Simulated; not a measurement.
# Calculated records

## Lattice dynamics of BiAs (model cell, started as CsCl type)

Symmetry: Pm-3m, No. 221, cubic system. Conventional cell: a = 3.629 Å, b = 3.629 Å, c = 3.629 Å, α = 90.00°, β = 90.00°, γ = 90.00°. Nearest to Bi lie 8 As at 3.14 Å. Nearest to As lie 8 Bi at 3.14 Å. Farther neighbours are not listed.

```
method                                                  : DFT PBEsol, scalar-relativistic, plane waves, PAW
program                                                 : unnamed code
settings of one run                                     : cutoff 420 eV, 12×12×12 k-mesh, 4×4×4 q-mesh, Methfessel-Paxton occupations, smearing width 0.15 eV
cost                                                    : 2 runs, 6.4 min in all on 4 threads of Arm Neoverse V2, shared host (the runs of this entry)
notes                                                   : The structure was built from a prototype and need not be the compound’s stable phase. The program’s warnings: vibrations at or below zero. With no gap, or one that is small against the smearing, the frequencies hang on the k mesh and the smearing, most of all near Kohn anomalies. Spin-orbit coupling is left out, which can matter for the heavy elements here. The starting cell was built on a prototype and not taken from a measurement, so the phase need not exist. These are harmonic frequencies at zero temperature: anharmonic shifts, linewidths and thermal expansion are left out.
space group (within 0.01 Å)                             : Pm-3m
volume per atom                                         : 23.9 Å³
electronic character                                    : no gap on this mesh
highest optical mode at the zone centre (no LO-TO term) : -11.0 cm⁻¹
lowest optical zone-centre mode                         : -11.0 cm⁻¹
lowest mode on the q mesh (acoustic modes at Γ apart)   : -81.6 cm⁻¹
highest frequency on the path or at a solved wavevector : 118 cm⁻¹
imaginary modes on the 4×4×4 q mesh                     : yes
```

Modes are clearly imaginary (beyond 10i cm⁻¹) at 4 of the 10 irreducible wavevectors, most at q = (0, -0.5, -0.5) (81.6i cm⁻¹), so this structure is not a minimum of the energy. The optical modes at Γ form one degenerate level at -11 cm⁻¹ (negative means imaginary).

[Logs are printed without paths, hosts, clocks, repeated set-up lines and the standing remarks that a program may print on its own settings, such as how far it seeks lower states.]

[Hosts, paths, dates, database ids (printed as entryN), source tags and the programs' standing remarks are cut or masked in the printed files.]
